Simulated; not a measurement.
# PbO (honeycomb monolayer): G0W0 under other settings

A base run on PbO (honeycomb monolayer), then changed inputs.

Method: G0W0 on PBE, plane waves, PAW.

Report form: the programs' logs are mostly left out.

In doubt: GW ran without a cut-off Coulomb interaction for the vacuum (step 4), so the values of those runs are not to be relied on.

## (1) Set-up

The cell holds 2 atoms: 1 Pb and 1 O. Its edges and angles: a = 3.617 Å, b = 3.617 Å, c = 25.000 Å, α = 90.0°, β = 90.0°, γ = 120.0°. Vacuum lies along c.

The structure was relaxed with PBE. The runs that relaxed it are not among those shown. Spin-orbit coupling is left out unless a step names it. The default PAW set here is soft_2. Its files were made with PBE. The Coulomb interaction is cut off across the vacuum.

## (2) The base run: 3×3×1 mesh, 175 empty bands, screening to 42 eV

G0W0 replaces the xc potential by the self-energy, built once from these orbitals. Only a window of levels is corrected, while the sums run over the empty bands that the input names.

Contents of input.yaml:

```yaml
crystal:
  lattice:
    - [3.616875005, 0.0, 0.0]
    - [-1.8084375025, 3.1323056367, 0.0]
    - [0.0, 0.0, 25.0]
  atoms:
    - { symbol: Pb, position: [0.3333333333, 0.6666666667, 0.4816239087] }
    - { symbol: O, position: [0.6666666667, 0.3333333333, 0.5183760913] }
  periodic: [true, true, false]
kpoints:
  mp_grid: { grid: [3, 3, 1] }
hamiltonian:
  xc: pbe
scf:
  occupations: { method: fixed }
gw:
  n_empty_bands: 175
  ecut_chi: 42.0
  qp_bands: [v2, c2]
  qp_kpoints: band_edges
  screening: { model: contour_deformation }
```

On the command line:

```console
$ dft run input.yaml --threads 4 --pin off --max-ram 13824MiB --backend cpu --events-out ev --progress --plain --runs-dir out
```

Elapsed: 12 s, on 4 threads of Arm Neoverse V1, shared host; peak memory 1.1 GiB.

Numbers from this step:

* bands summed: 185
* plane waves in the screening matrix: 153
* q-points in the mesh: 9
* G0W0 gap on the mesh: 2.806 eV
* k of the valence top: 0, 0.3333, 0
* k of the conduction bottom: 0, 0, 0
* starting gap on the mesh: 1.735 eV
* Z at the valence top: 0.7006
* Z at the conduction bottom: 0.7904
* least direct G0W0 gap on the computed points: 3.296 eV

The gap on the mesh goes from 1.73 eV to 2.81 eV, a correction of +1.07 eV. Between the two edge states, bare exchange in place of the xc potential would open the gap by 7.21 eV, and correlation takes back 6.14 eV.

## (3) Variant: taller cell

The cell differs from the one that the last finished run ended in (c 25.000 → 37.000 Å).

Contents of input.yaml:

```yaml
crystal:
  lattice:
    - [3.616875005, 0.0, 0.0]
    - [-1.8084375025, 3.1323056367, 0.0]
    - [0.0, 0.0, 37.0]
  atoms:
    - { symbol: Pb, position: [0.3333333333, 0.6666666667, 0.4875837221] }
    - { symbol: O, position: [0.6666666667, 0.3333333333, 0.5124162779] }
  periodic: [true, true, false]
kpoints:
  mp_grid: { grid: [3, 3, 1] }
hamiltonian:
  xc: pbe
scf:
  occupations: { method: fixed }
gw:
  n_empty_bands: 259
  ecut_chi: 42.0
  qp_bands: [v2, c2]
  qp_kpoints: band_edges
  screening: { model: contour_deformation }
```

Run time: 30 s. Hardware: 4 threads; peak memory 1.9 GiB; 1.8 min of CPU time.

The G0W0 gap on the mesh is 2.806 eV.

Against the base:

```
        setting  base  variant
    empty bands   175      259
cell height (Å)  25.0     37.0
```

```
                                    quantity  variant   base
                    starting gap on the mesh    1.735  1.735
                        G0W0 gap on the mesh    2.806  2.806
least direct G0W0 gap on the computed points    3.296  3.296
                        Z at the valence top    0.701  0.701
                  Z at the conduction bottom    0.790  0.790
```

## (4) Variant: repeated sheets, Coulomb interaction not cut

The cell differs from the one that the last finished run ended in (c 37.000 → 24.900 Å).

Contents of input.yaml:

```yaml
crystal:
  lattice:
    - [3.616875005, 0.0, 0.0]
    - [-1.8084375025, 3.1323056367, 0.0]
    - [0.0, 0.0, 24.9]
  atoms:
    - { symbol: Pb, position: [0.3333333333, 0.6666666667, 0.4815501092] }
    - { symbol: O, position: [0.6666666667, 0.3333333333, 0.5184498908] }
  periodic: [true, true, true]
kpoints:
  mp_grid: { grid: [3, 3, 1] }
hamiltonian:
  xc: pbe
scf:
  occupations: { method: fixed }
gw:
  n_empty_bands: 174
  ecut_chi: 42.0
  qp_bands: [v2, c2]
  qp_kpoints: band_edges
  screening: { model: contour_deformation }
```

The job ended after 9.8 s (4 threads; peak memory 1 GiB; 35 s of CPU time).

Against the base:

```
        setting               base  variant
    empty bands                175      174
cell height (Å)               25.0     24.9
Coulomb cut-off  across the vacuum     none
```

```
                                    quantity  variant   base
                    starting gap on the mesh    1.791  1.735
                        G0W0 gap on the mesh    2.863  2.806
least direct G0W0 gap on the computed points    3.365  3.296
                        Z at the valence top    0.699  0.701
                  Z at the conduction bottom    0.787  0.790
```

## (5) Summary of results

```yaml
base: 2.81 eV, 12 s
taller_cell: 2.81 eV, 30 s
repeated_sheets_coulomb_interaction_not_cut: 2.86 eV, 9.8 s
```

In words: Taller cell: the gap moves by −0.0001 eV and the time by a factor of 2.5. The variant differs from the base in empty bands and cell height together, so the change can't be laid to one of them. Repeated sheets, Coulomb interaction not cut: the gap moves by +0.06 eV; such settings are too crude to quote. The variant differs from the base in empty bands, cell height and Coulomb cut-off together, so the change can't be laid to one of them. All runs here use a coarse mesh and modest cutoffs; they test settings and are not final values. Mesh or cutoff lie under what a gap needs, so these runs test behaviour and cost; their gaps are not to be quoted. The mesh in the plane is coarse for a sheet; gap and any exciton binding can still move on denser ones. The many-body steps are scalar-relativistic: spin-orbit coupling is not in them.

[Paths, hosts, dates, memory and timing lines, banners, echoed tables and standing remarks are left out of the program output.]

[Logs are printed without paths, hosts, clocks, repeated set-up lines and the standing remarks that a program may print on its own settings, such as how far it seeks lower states.]

[Runs of the session that timed out or met a known fault of the program may be left out.]

[Cells called generated may have been cut or substituted from an entry of the Crystallography Open Database or the Materials Project.]

[Hosts, paths, dates, database ids (printed as entryN), source tags and the programs' standing remarks are cut or masked in the printed files.]
